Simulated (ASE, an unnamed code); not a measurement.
# Random rock-salt alloy of MnO and NiO (512 atoms): cost and accuracy of settings, part 3 of 3

One fixed geometry of random rock-salt alloy of MnO and NiO (512 atoms) is solved on a ladder of settings. A setting counts as converged where the r.m.s. difference of forces stays under 1 % of the r.m.s. force.

unnamed code; Kohn-Sham DFT, PBE, PAW (set soft_2), plane waves.

The cell: 224 Mn, 256 O and 32 Ni. The host structure and its lattice constant were typed by rule, without a check against the phase diagram. Without a Hubbard term or exact exchange, open shells on Mn and Ni are likely too delocalised. The Brillouin zone is sampled at Γ only, in a cell whose shortest periodic width is 18 Å.

So far. Step 5 (Dispersion D3(BJ)+ATM): Forces differ from the reference by 680 meV/Å r.m.s., 319 % of their size; the pressure by +6.9 GPa. The program warns that the dispersion model switches parameters near this geometry, so part of the change in forces and pressure may be an artefact. Step 6 (Cutoff 200 eV): Forces differ from the reference by 107 meV/Å r.m.s., 50 % of their size; the energy by +7424 meV/atom and the pressure by -19 GPa.

**8. What the reference run shows (continued)**

The levels nearest the highest filled one (over half full), pooled over k-points and spins:

```
level less the highest filled one (eV)  occupation
                               -0.0331       0.817
                               -0.0283       0.802
                               -0.0282       0.802
                               -0.0098       0.737
                               -0.0042       0.715
                                     0       0.698
                                0.0704       0.361
                                0.0797       0.319
                                0.0819        0.31
                                 0.102       0.232
                                 0.117        0.18
                                 0.124       0.163
```

Mean Löwdin charges: Mn +1.16, Ni +0.95, O -1.02 e (they miss 0.54 % of the electrons, so they add up to more than the cell's charge). The charge on O changes by +0.013 e for each Ni neighbour that takes the place of another kind, on average. The cell holds a total moment of -60.8 μB, from site moments of up to 4.1 μB that point both ways; no search proves this magnetic order the lowest.

**9. Local order**

These statistics describe the geometry on which the runs were made.

Density 5.52 g/cm³, 10.73 Å³ an atom.

g(r), total and by pair (bins of 0.2 Å):

```
r (Å)  total    O-O  O-Mn  O-Ni  Mn-Mn  Mn-Ni  Ni-Ni
 2.10   2.25   0.00  4.50  4.42   0.00   0.00   0.00
 2.30   3.02   0.00  6.05  6.10   0.00   0.00   0.00
 2.50   0.00   0.00  0.00  0.00   0.00   0.00   0.00
 2.70   0.00   0.00  0.00  0.00   0.00   0.00   0.00
 2.90   0.00   0.00  0.00  0.00   0.00   0.00   0.00
 3.10   5.25  10.49  0.00  0.00  10.54  10.36  11.91
 3.30   0.01   0.03  0.00  0.00   0.02   0.00   0.00
 3.50   0.00   0.00  0.00  0.00   0.00   0.00   0.00
 3.70   0.52   0.00  1.06  0.90   0.00   0.00   0.00
 3.90   1.82   0.00  3.62  3.77   0.00   0.00   0.00
 4.10   0.00   0.00  0.00  0.00   0.00   0.00   0.00
 4.30   0.47   0.91  0.00  0.00   0.95   0.99   0.45
 4.50   0.85   1.73  0.00  0.00   1.68   1.65   2.17
 4.70   0.00   0.00  0.00  0.00   0.00   0.00   0.00
 4.90   4.17   0.00  8.37  8.29   0.00   0.00   0.00
 5.10   0.03   0.00  0.06  0.14   0.00   0.00   0.00
 5.30   1.60   3.20  0.00  0.00   3.14   3.36   3.25
 5.50   1.91   3.82  0.00  0.00   3.90   3.54   4.64
 5.70   0.00   0.00  0.00  0.00   0.00   0.00   0.00
 5.90   0.00   0.00  0.00  0.00   0.00   0.00   0.00
 6.10   0.11   0.22  0.00  0.00   0.19   0.26   0.23
 6.30   1.21   2.42  0.00  0.00   2.43   2.44   1.98
 6.50   0.78   0.00  1.56  1.45   0.00   0.00   0.00
 6.70   2.15   0.00  4.29  4.41   0.00   0.00   0.00
 6.90   1.72   3.45  0.00  0.00   3.42   3.49   2.73
 7.10   0.39   0.77  0.00  0.00   0.78   0.86   0.52
 7.30   1.91   0.00  3.83  3.83   0.00   0.00   0.00
 7.50   0.04   0.07  0.00  0.00   0.08   0.06   0.15
```

Bonds by pair of elements; cutoffs follow the first minimum of g(r), held within bounds set by covalent radii, and pairs that aren't listed don't count as bonded:

```
pair A-B  cutoff (Å)  bonds  mean length (Å)  spread (Å)  shortest (Å)  B about A  A about B
    O-Mn        2.62   1344             2.21       0.027          2.13       5.25          6
    O-Ni        2.62    192             2.21       0.028          2.12       0.75          6
```

How many atoms have how many bonded neighbours:

```
element  mean    6
     Mn     6  224
     Ni     6   32
      O     6  256
```

First main peaks of g(r), for some of the pairs, lie near 3.12 Å (O-O), 2.21 Å (O-Mn), 2.21 Å (O-Ni), 3.12 Å (Mn-Mn), 3.12 Å (Mn-Ni) and 3.11 Å (Ni-Ni). Counting bonds as in the table, all Mn atoms have 6, all Ni atoms have 6 and all O atoms have 6 bonded neighbours.

The surroundings of Mn239, which bears the longest force, nearest first, numbered as they follow in the input and with coordinates relative to it.

```
 atom      x      y      z  distance (Å)  bonds  Löwdin charge (e)  moment (μB)     Fx     Fy  Fz (eV/Å)
Mn239   0.00   0.00   0.00          0.00      6               1.18        -3.98  -0.27  -0.16       0.89
 O138   0.01   2.15   0.02          2.15      6              -1.00         0.00   0.01   0.08      -0.12
 O228   0.01  -0.01  -2.15          2.15      6              -1.04        -0.25  -0.01  -0.04      -0.03
 O240  -2.19   0.00   0.04          2.20      6              -1.01         0.00  -0.02  -0.05      -0.18
 O234  -0.02  -2.21   0.04          2.21      6              -1.01         0.10   0.29  -0.07      -0.10
 O368   2.22  -0.01   0.02          2.22      6              -1.02        -0.08  -0.08   0.00       0.08
 O236   0.01  -0.02   2.23          2.23      6              -1.00         0.02   0.08  -0.28      -0.15
Mn133   0.05   2.19  -2.16          3.08      6               1.15        -4.03  -0.26   0.42       0.16
Mn355   2.22  -0.03  -2.14          3.08      6               1.17        -4.01   0.54   0.19      -0.04
Mn137  -2.16   2.21   0.06          3.09      6               1.16         4.01   0.05  -0.09      -0.45
```

The column of bonds counts only the pairs O-Mn within 2.62 Å, O-Ni within 2.62 Å; other neighbours, such as metal atoms beside each other in a compound, aren't counted, and periodic images can show an atom twice.

**10. Summary of results**

```json
{
 "free energy per atom": "-2354.3633 eV/atom",
 "density": "5.524 g/cm³",
 "pressure": "0.4055 GPa",
 "r.m.s. force component": "0.213 eV/Å",
 "wall time of the 5 DFT runs": "8.6 min"
}
```

In words: Changes of model move the forces as follows: functional r2SCAN (500 eV) (72 %). No finished run tests a higher cutoff or a denser k-mesh on its own, so convergence there is open, and in a cell without a clear gap sampling can be the largest error. Cutoff 200 eV (50 %) changed the magnetic state too, but an energy error of 7424 meV/atom shows a basis that is too small in any case. Functional LDA (33 %) can't be judged, since the magnetic state or the way of reaching it differed too. Dispersion D3(BJ)+ATM (319 %) is in doubt, since the dispersion model switches parameters near this geometry.

41 levels are partly filled, by over 2 % (at Γ alone): no clear gap opens at this level. The cell holds a total moment of -60.8 μB, from site moments of up to 4.1 μB that point both ways; no search proves this magnetic order the lowest. Counting bonds as in the table, all Mn atoms have 6, all Ni atoms have 6 and all O atoms have 6 bonded neighbours.

What to keep in mind: The geometry was built by rule, was displaced at random and isn't relaxed at this level: its force components are 0.21 eV/Å r.m.s. The run was spin polarised, started with 122 moments up and 134 down in a pattern of our own, ending at -60.8 μB in the cell; that starting order needn't be the real material's, and it bears on forces, charges and levels.

Wall times in the study that this comes from, which may hold more runs than are used here (unnamed code, Mn7NiO8, 512 atoms, k-mesh 1×1×1), all on 1 × NVIDIA GB200 with 32 threads of Arm Neoverse V2, shared host:

| run | level | cutoff | wall time |
| --- | --- | --- | --- |
| SCF and DOS | PBE, spin-polarised | 420 eV | 83 s |
| SCF and DOS | r2SCAN, spin-polarised | 500 eV | 72 s |
| SCF and DOS | LDA, spin-polarised | 420 eV | 71 s |
| SCF and DOS | PBE+D3(BJ), spin-polarised | 420 eV | 83 s |
| SCF and DOS (altered settings) | PBE, spin-polarised | 200 eV | 3.5 min |

[Logs are printed without paths, hosts, clocks, repeated set-up lines and the standing remarks that a program may print on its own settings, such as how far it seeks lower states.]

[Hosts, paths, dates, database ids (printed as entryN), source tags and the programs' standing remarks are cut or masked in the printed files.]
